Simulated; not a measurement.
# Gate voltage at the highest density: 2H-MoTe2 bilayer, 2H (AA')

A layer charged from two gates alike needs a voltage that grows with the carrier density; the slope is e over the total capacitance.

**Method.** Plane waves with PAW datasets (the program's set soft_1), PBE-D3(BJ); isolated slab, charged sheets 5 Å from the outer atoms behind model barriers, atoms held, Fermi-Dirac smearing of 0.02585 eV. The voltage is that of the gates (their mean) against the layer's Fermi level, from the uncharged case, which has a gap of 0.83 eV.

```tsv
run	added electrons (10¹³ per cm²)	gate voltage (V)
run 1	1.00	0.72
run 2	3.00	1.41
run 3	6.00	2.42
run 4	10.00	?
```

Q: Estimate the withheld value from the rows shown.

A least-squares line through the 3 rows shown has slope 0.3397 and intercept 0.3843; no row lies more than 0.01 V off it. The capacitance is 1.602/0.3397 = 4.72 µF/cm², against 3.54 µF/cm² for plates 5 Å apart in vacuum on both sides; it is the larger, as where the added charge has its centre outside the outer atoms (not examined here). The intercept is mostly the shift of the Fermi level from inside the gap to the band edge. At 10.00 it gives 0.3397 × 10.00 + 0.3843 = 3.78 V, beyond the rows fitted. Rounding and scatter of the rows alone allow about ±0.018 V there.

The run itself gives 3.73 V: a miss of −0.05 V, or 1.3 % of the value. The capacitance rises a little towards the highest density.

Caveats: The gates are model sheets, not atoms, and low densities sample few k-points. Spin-orbit coupling is left out, which changes the bands of elements this heavy.

Wall times in the study that this comes from, which may hold more runs than are used here (PBE-D3(BJ), Te2Mo, 6 atoms, cutoff 420 eV), all on 4 threads of Arm Neoverse V1, shared host:

| run | charge | k-mesh | wall time |
| --- | --- | --- | --- |
| cell relaxation | 0 | 12×12×1 | 80 s |
| SCF, bands and DOS | 0 | 48×48×1 | 6.7 min |
| SCF | -0.010612 | 48×48×1 | 5.8 min |
| SCF | -0.031834 | 48×48×1 | 6 min |
| SCF | -0.063668 | 48×48×1 | 5.5 min |
| SCF | -0.106112 | 48×48×1 | 5.6 min |
| SCF | +0.010612 | 48×48×1 | 6.1 min |
| SCF | +0.031834 | 48×48×1 | 6 min |
| SCF, bands and DOS | +0.063668 | 48×48×1 | 6.5 min |
| SCF, bands and DOS | +0.106112 | 48×48×1 | 6.7 min |

[Logs are printed without paths, hosts, clocks, repeated set-up lines and the standing remarks that a program may print on its own settings, such as how far it seeks lower states.]
